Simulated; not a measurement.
# PtSSe/PtSSe (1T multilayer): the gap up the ladder of methods

Which level of theory is worth its cost for the gap of PtSSe/PtSSe (1T multilayer)?

Method: density functionals, hybrids and G0W0, plane waves, PAW.

## (1) Set-up

The cell holds 6 atoms: 2 Pt, 2 S and 2 Se. Cell: a = 3.621 Å, b = 3.621 Å, c = 37.500 Å, α = 90.0°, β = 90.0°, γ = 120.0°. Regions: layer 1 (PtSSe), 3 atoms (1 Pt, 1 S and 1 Se); layer 2 (PtSSe), 3 atoms (1 Pt, 1 S and 1 Se). Vacuum lies along c.

The structure was relaxed with LDA. The runs that relaxed it are not among those shown. Spin-orbit coupling is left out unless a step names it. The Coulomb interaction is cut off across the vacuum.

## (2) LDA on the 6×6×1 mesh

Levels along a band path, at the cheap level, show where the edges lie and whether the meshes to come will hold them.

This step: DFT, LDA, plane waves, PAW; PAW set soft_1.

input.yaml

```yaml
crystal:
  lattice:
    - [3.6212747988, 0.0, 0.0]
    - [-1.8106373994, 3.1361159698, 0.0]
    - [0.0, 0.0, 37.5]
  atoms:
    - { symbol: Pt, position: [0.0, 0.0, 0.4401259127] }
    - { symbol: S, position: [0.3333333333, 0.6666666667, 0.4712004562] }
    - { symbol: Se, position: [0.6666666667, 0.3333333333, 0.4048897568] }
    - { symbol: Pt, position: [0.0, 0.0, 0.5635511415] }
    - { symbol: S, position: [0.3333333333, 0.6666666667, 0.5951102432] }
    - { symbol: Se, position: [0.6666666667, 0.3333333333, 0.5292651215] }
  periodic: [true, true, false]
kpoints:
  mp_grid: { grid: [6, 6, 1] }
  band_path:
    path:
      - [0, 0, 0]
      - [0.5, 0, 0]
      - [0.3333333333333, 0.3333333333333, 0]
      - [0, 0, 0]
    npoints: 10
hamiltonian:
  xc: lda
  pseudopotentials: { kind: paw, paw: { folder: soft_1 }, xc_functional: pbe }
scf:
  occupations: { method: fermi_dirac, width: 0.02 }
  n_extra_bands: 6
output:
  eigenvalues: true
  write_density: true
  write_potential: true
  elf: true
  volumetric_format: npy
```

Started as:

```
$ dft run input.yaml --threads 4 --pin off --max-ram 17510MiB --backend cpu --events-out ev --progress --plain --runs-dir out
```

Numbers of over 12 decimals in the logs are rounded to 6 here.

What it wrote:

```text
scf.n_extra_bands = 6 over 40 filled bands (N_el = 80.0): the run solves 46 bands
Engine: dft, aarch64-unknown-linux-gnu
Pseudopotentials: kind: paw
Pseudopotential: Pt, paw, valence charge 18, recommended cutoff 420 eV (normal), soft_1/Pt.paw
Pseudopotential: S, paw, valence charge 6, recommended cutoff 420 eV (normal), soft_1/S.paw
Pseudopotential: Se, paw, valence charge 16, recommended cutoff 420 eV (normal), soft_1/Se.paw
Functional definition: SPW92
  exchange = slater_x
  correlation = pw_c
Crystal: 6 atoms, lattice volume = 425.878 Å³
Basis set: ecut = 420 eV, 8225 PW (Γ)
Bands: 46, of which v1, the nominal top of the filled ones, is band 40 counted from 1 (39 counted from 0)
Symmetry: 6 space group operations
Space group: P3m1 (ITA 156), of the structure as read, at distance tolerance 7.5e-5 Å
k-points: 7 of 36 (time reversal used)
Non-local potential: Pt, projectors of the file, l = 0: 3, l = 1: 2, l = 2: 2, l = 3: 1
Non-local potential: S, projectors of the file, l = 0: 2, l = 1: 2, l = 2: 1
Non-local potential: Se, projectors of the file, l = 0: 2, l = 1: 2, l = 2: 3, l = 3: 1
PAW form: soft (Blöchl's): semilocal exchange-correlation on the pseudo side does not see the compensation charge
PAW frozen core: Pt, regenerated for the run's functional, and the local potential with it (the file was generated under x = pbe(κ = 0.804, μ = 0.219515), c = pbe(β = 0.066725))
PAW frozen core: S, regenerated for the run's functional, and the local potential with it (the file was generated under x = pbe(κ = 0.804, μ = 0.219515), c = pbe(β = 0.066725))
PAW frozen core: Se, regenerated for the run's functional, and the local potential with it (the file was generated under x = pbe(κ = 0.804, μ = 0.219515), c = pbe(β = 0.066725))
PAW one-centre angular grid: Pt, 590 points (default); XC on 64 Gauss nodes
PAW one-centre angular grid: S, 110 points (default); XC on 64 Gauss nodes
PAW one-centre angular grid: Se, 590 points (default); XC on 64 Gauss nodes
Initial density: superposition of atomic densities (neutral atoms: chi_scale 0, normalization atom)
Initial wavefunctions: pseudopotential atomic-orbital guess
Functional: x = slater, c = lda
SCF iter   1: F=—  HF=-37002.617899 eV  |F-HF|=—  |Δ(HF+E_count)|=         —  Δρ=4.66e-2  dr2=1.10e1  ethr=3.10e-3  ⟨swp⟩=16.9  Hψ=2197  notcnv=0
preconditioner: auto → Resta (q_TF=auto, 2.065 Å⁻¹)  ε∞=2.9  [insulator: Δε(μ)=1.215 eV  Ē_g=8.559 eV  σ=0.020 eV  W_gap=1.00  n_scr=54 (ndim 8)  ℏωp=11.9 eV  f_vac=0.717  D(μ)=0.00/eV (n_scr^D=0)  ε∞_Penn≈2.9  vacuum switching on, ρ_ref=5.3e-3 e/Å³]
SCF iter   2: F=—  HF=-37001.350988 eV  |F-HF|=—  |Δ(HF+E_count)|=    1.27e0  Δρ=2.46e-2  dr2=9.59e0  ethr=3.10e-3  ⟨swp⟩=4.6  Hψ=915  notcnv=0  defer=14
preconditioner: auto → LDOS  [insulator: Δε(μ)=0.258 eV  Ē_g=8.632 eV  σ=0.020 eV  W_gap=0.51  n_scr=54 (ndim 8)  ℏωp=11.9 eV  f_vac=0.719  D(μ)=1.44/eV (n_scr^D=8)  ε∞_Penn≈2.9  β→1.0]
SCF iter   3: F=—  HF=-37000.430374 eV  |F-HF|=—  |Δ(HF+E_count)|=   9.21e-1  Δρ=5.85e-3  dr2=1.46e-1  ethr=3.10e-3  ⟨swp⟩=4.0  Hψ=681  notcnv=0  defer=10
SCF iter   4: F=—  HF=-37000.456629 eV  |F-HF|=—  |Δ(HF+E_count)|=   2.63e-2  Δρ=4.25e-3  dr2=4.24e-1  ethr=1.83e-4  ⟨swp⟩=4.6  Hψ=852  notcnv=0  defer=11
SCF iter   5: F=—  HF=-37000.426331 eV  |F-HF|=—  |Δ(HF+E_count)|=   3.03e-2  Δρ=1.61e-3  dr2=9.65e-2  ethr=1.83e-4  ⟨swp⟩=4.0  Hψ=629  notcnv=0  defer=12
SCF iter   6: F=—  HF=-37000.416077 eV  |F-HF|=—  |Δ(HF+E_count)|=   1.03e-2  Δρ=4.13e-4  dr2=3.53e-3  ethr=1.21e-4  ⟨swp⟩=3.3  Hψ=422  notcnv=0  defer=12
SCF iter   7: F=—  HF=-37000.416779 eV  |F-HF|=—  |Δ(HF+E_count)|=   7.02e-4  Δρ=2.45e-4  dr2=1.53e-3  ethr=4.41e-6  ⟨swp⟩=3.0  Hψ=694  notcnv=0  defer=12
SCF iter   8: F=—  HF=-37000.416669 eV  |F-HF|=—  |Δ(HF+E_count)|=   1.10e-4  Δρ=9.55e-5  dr2=3.41e-5  ethr=1.92e-6  ⟨swp⟩=2.3  Hψ=465  notcnv=0  defer=12
SCF iter   9: F=—  HF=-37000.416924 eV  |F-HF|=—  |Δ(HF+E_count)|=   2.55e-4  Δρ=3.81e-5  dr2=1.49e-5  ethr=4.26e-8  ⟨swp⟩=3.4  Hψ=746  notcnv=0  defer=12
SCF iter  10: F=—  HF=-37000.416924 eV  |F-HF|=—  |Δ(HF+E_count)|=   9.04e-8  Δρ=1.87e-5  dr2=5.08e-6  ethr=1.87e-8  ⟨swp⟩=3.1  Hψ=579  notcnv=0  defer=12
SCF iter  11: F=—  HF=-37000.416924 eV  |F-HF|=—  |Δ(HF+E_count)|=   1.17e-7  Δρ=8.47e-6  dr2=3.41e-7  ethr=6.35e-9  ⟨swp⟩=2.7  Hψ=498  notcnv=0  defer=12
SCF iter  12: F=-37000.416924 eV  HF=-37000.416924 eV  |F-HF|=4.81e-9  |Δ(HF+E_count)|=   1.13e-7  Δρ=2.30e-6  dr2=1.53e-8  ethr=1.25e-10  ⟨swp⟩=18.3  Hψ=1222  notcnv=0
SCF 1 converged in 12 iterations: F = -37000.416924 eV  dr2 = 1.53e-8
[...]
NSCF: frozen V_eff on 31 k-points
WARN: The output density's exchange-correlation potential varies sharply where the density is thin. Do not read a vacuum level from v_tot or v_xc, or from such a field of the output density. On a cell that repeats whose density bears no net charge and no dipole along the vacuum's axis use v_es (v_loc + v_h of the components); under efield.dipole_correction with no amplitude use v_es + v_field, which holds any externa [...]
SCF converged after 12 iterations
Free energy (F): -37000.416924 eV
Harris-Foulkes:  -37000.416924 eV  (|F-HF|=4.81e-9)
Internal energy: -37000.416924 eV  (E = F + TS)
E sigma→0 (E₀):  -37000.416924 eV
Entropy (-TS):   -0.000000 eV (-0.000 meV/atom)
Fermi energy:    -5.273000 eV
--- Per-component energies (eV) ---
  E_band       = -2698.734135
  E_kinetic    = 1629.303189
  E_local      = -339729.408265  (includes V_loc(G=0)·N_el)
  E_nonlocal   = -207.229451
  E_hartree    = 168779.017579
  E_xc         = -809.041143
  E_vxc        = -890.686198  (∫ρ·V_xc dr)
  E_paw        = -23659.665279  (= ΣΔE_a)
  E_vpaw       = -1058.752693  (= ΣTr[D̂ρ^β])
  E_aug_tail   = 0.001494  (compensation charges beyond the density's cutoff)
  E_ewald      = 156990.936021
  E_core_change = 5.668931  (= ΣΔE_core)
  E_smearing   = -0.000000  (= −TS)
  E_closure    = -0.000000  (closes the sum)
  Σ components = -37000.416924   (vs F -37000.416924, Δ=0.00e0)
--- Band table (eV; the first three rows and the last of 7) ---
  k-point 0: bands = [... 36 lower, -6.8343, -6.3079, -6.3079, -5.5160, -3.5453, -3.5453, -2.7860, -2.7860, ... 2 higher]
  k-point 1: bands = [... 36 lower, -6.8347, -6.2954, -6.1614, -5.6254, -4.3330, -3.9425, -3.9053, -3.0627, ... 2 higher]
  k-point 2: bands = [... 36 lower, -7.4080, -7.1582, -7.0110, -6.1701, -4.7148, -4.0254, -3.6493, -3.0592, ... 2 higher]
  k-point 6: bands = [... 36 lower, -7.6010, -7.4744, -7.1338, -6.7514, -5.0167, -4.4733, -3.6066, -3.2846, ... 2 higher]
```

It took 12 s on 4 threads of Arm Neoverse V2, shared host; peak memory 0.93 GiB; 48 s of CPU time.

Reading the cycles: dr2 is the Hartree energy of the density residual (eV), the measure of convergence; HF is the Harris–Foulkes estimate of the energy, which meets the free energy F at convergence.

This step gave:

| Property | Result |
| --- | --- |
| filled bands | 40 |
| gap | 0.2410 eV |
| valence top at | k = (0.067, 0.067, 0.000) |
| conduction bottom at | K |
| least direct gap | 0.8451 eV |
| cell height | 37.5 Å |
| thickness between outer atoms | 7.133 Å |
| ionisation potential (top face) | 5.765 eV |
| electron affinity (top face) | 5.524 eV |

The gap is indirect, with the least direct gap 0.60 eV higher.

## (3) LDA+SOC on the 6×6×1 mesh

Spin-orbit coupling can split or shift the edges; a non-collinear run measures by how much.

This step: DFT, LDA with spin-orbit coupling, plane waves, PAW; PAW set soft_1.

input.yaml: that of step 2 with these lines changed.

```diff
@@ -17,18 +17,18 @@
     path:
-      - [0, 0, 0]
-      - [0.5, 0, 0]
-      - [0.3333333333333, 0.3333333333333, 0]
-      - [0, 0, 0]
-    npoints: 10
+      - [0.0, 0.0, 0.0]
+      - [0.5, 0.0, 0.0]
+      - [0.3333333333, 0.3333333333, 0.0]
+      - [0.0666666667, 0.0666666667, 0.0]
+      - [0.1, 0.1, 0.0]
+    npoints: 1
 hamiltonian:
   xc: lda
-  pseudopotentials: { kind: paw, paw: { folder: soft_1 }, xc_functional: pbe }
+  pseudopotentials: { kind: paw_fr, paw: { folder: soft_1 }, xc_functional: pbe }
 scf:
   occupations: { method: fermi_dirac, width: 0.02 }
-  n_extra_bands: 6
+  n_extra_bands: 12
+magnetization:
+  noncollinear: true
+  spin_orbit: true
 output:
   eigenvalues: true
-  write_density: true
-  write_potential: true
-  elf: true
-  volumetric_format: npy
```

What it wrote:

```text
[...]
non-collinear run that drives no moment, with spin-orbit: no starting moment large enough to seed its density (crystal.atoms[].spin), no starting occupations that ask for one, no magnetisation constraint and no magnetic field, so the semilocal B_xc is pinned to zero
Crystal: 6 atoms, lattice volume = 425.878 Å³
Basis set: ecut = 420 eV, 8225 PW (Γ)
Bands: 92, of which v1, the nominal top of the filled ones, is band 80 counted from 1 (79 counted from 0)
Symmetry: 6 space group operations + 6 with time reversal
[...]
k-points: 7 of 36 (time reversal used)
Projection manifold: j_resolved (fully-relativistic pseudo-atomic orbitals)
[...]
SCF iter   1: F=—  HF=-37069.809294 eV  |F-HF|=—  |Δ(HF+E_count)|=         —  Δρ=4.81e-2  dr2=1.21e1  dr2_m=0.00e0 (ungated)  ethr=3.10e-3  |M|=0.00e0 ∫|m|=0.00e0 μB  |m|>n=0.0e0 m-floor=0.0e0 τ_xc=0.0e0  β_m=0.30  ⟨swp⟩=16.9  Hψ=4822  notcnv=0
[...]
site 3: m = (+0.0000, +0.0000, +0.0000) μB, |m| = 0.0000 μB  (R = 0.99 Å)
  site 4: m = (+0.0000, +0.0000, +0.0000) μB, |m| = 0.0000 μB  (R = 0.99 Å)
  site 5: m = (+0.0000, +0.0000, +0.0000) μB, |m| = 0.0000 μB  (R = 1.01 Å)
Free energy (F): -37067.368986 eV
[...]
Internal energy: -37067.368986 eV  (E = F + TS)
E sigma→0 (E₀):  -37067.368986 eV
Entropy (-TS):   -0.000000 eV (-0.000 meV/atom)
Fermi energy:    -5.260422 eV
[...]
--- Band table (eV; the first three rows and the last of 7) ---
  k-point 0: bands = [... 76 lower, -6.1473, -6.1473, -5.5030, -5.5030, -3.6148, -3.6148, -3.4672, -3.4672, ... 8 higher]
  k-point 1: bands = [... 76 lower, -6.1460, -6.0667, -5.5978, -5.5918, -4.3749, -4.3001, -3.9690, -3.9557, ... 8 higher]
  k-point 2: bands = [... 76 lower, -6.9723, -6.8680, -6.1750, -6.0812, -4.7061, -4.6701, -4.0174, -4.0128, ... 8 higher]
  k-point 6: bands = [... 76 lower, -7.1951, -7.0498, -6.8407, -6.6454, -5.0180, -4.9593, -4.5312, -4.3564, ... 8 higher]
  ° read free of the cell's end (the report's vacuum.weakly_bound_levels)
[key lines of the parts left out:]
SCF converged after 15 iterations
Magnetization: |M| = 0.0000 μB,  M = (+0.0000, +0.0000, +0.0000) μB
```

Run time: 51 s. Hardware: 4 threads; peak memory 2.7 GiB.

This step gave:

```
gap                             : 0.2177 eV
valence top at                  : k = (0.067, 0.067, 0.000)
conduction bottom at            : K
least direct gap                : 0.7752 eV
cell height                     : 37.5 Å
thickness between outer atoms   : 7.133 Å
ionisation potential (top face) : 5.742 eV
electron affinity (top face)    : 5.524 eV
```

The gap stands −0.02 eV against LDA.

## (4) HSE06 on the 6×6×1 mesh

The screened hybrid is the usual rung above semilocal functionals: a quarter of exact exchange, cut off beyond a few ångström.

This step: DFT, HSE06, plane waves, PAW; PAW set soft_1.

input.yaml: that of step 3 with these lines changed.

```diff
@@ -24,10 +24,7 @@
 hamiltonian:
-  xc: lda
-  pseudopotentials: { kind: paw_fr, paw: { folder: soft_1 }, xc_functional: pbe }
+  xc: hse06
+  pseudopotentials: { kind: paw, paw: { folder: soft_1 } }
 scf:
-  occupations: { method: fermi_dirac, width: 0.02 }
-  n_extra_bands: 12
-magnetization:
-  noncollinear: true
-  spin_orbit: true
+  occupations: { method: fixed }
+  n_extra_bands: 6
 output:
```

What it wrote:

```text
[...]
davidson cushion auto → on  (no smearing: the cushion is to keep the highest requested band from converging to the state above it; pin scf.eigensolver.cushion to override)
Crystal: 6 atoms, lattice volume = 425.878 Å³
Basis set: ecut = 420 eV, 8225 PW (Γ)
Bands: 46, of which v1, the nominal top of the filled ones, is band 40 counted from 1 (39 counted from 0)
Symmetry: 6 space group operations
[...]
k-points: 7 of 36 (time reversal used)
[...]
k-point 0: bands = [... 36 lower, -7.1731, -6.5447, -6.5447, -5.5725, -3.1723, -3.1723, -2.2529, -2.2529, ... 2 higher]
  k-point 1: bands = [... 36 lower, -7.2865, -6.6218, -6.5145, -5.8058, -3.9982, -3.5565, -3.4458, -2.5187, ... 2 higher]
  k-point 2: bands = [... 36 lower, -8.0415, -7.6857, -7.4966, -6.4727, -4.3263, -3.6239, -3.1169, -2.4925, ... 2 higher]
  k-point 6: bands = [... 36 lower, -8.4403, -8.3041, -7.7816, -7.4122, -4.6413, -3.9864, -3.0656, -2.7021, ... 2 higher]
  the weakly bound empty levels are not read free of the cell's end (exact_exchange)
[key lines of the parts left out:]
Free energy (F): -37802.058570 eV
Fermi energy:    -5.572547 eV
```

The job ended after 3.1 min (4 threads; peak memory 7.1 GiB; 12 min of CPU time).

This step gave:

* gap: 0.7705 eV
* valence top at: k = (0.067, 0.067, 0.000)
* conduction bottom at: K
* least direct gap: 1.390 eV
* ionisation potential (top face): 6.021 eV
* electron affinity (top face): 5.250 eV

The gap stands +0.53 eV against LDA.

[end of part 1 of 2]

[Paths, hosts, dates, memory and timing lines, banners, echoed tables and standing remarks are left out of the program output.]

[Logs are printed without paths, hosts, clocks, repeated set-up lines and the standing remarks that a program may print on its own settings, such as how far it seeks lower states.]

[Runs of the session that timed out or met a known fault of the program may be left out.]

[Cells called generated may have been cut or substituted from an entry of the Crystallography Open Database or the Materials Project.]

[Hosts, paths, dates, database ids (printed as entryN), source tags and the programs' standing remarks are cut or masked in the printed files.]
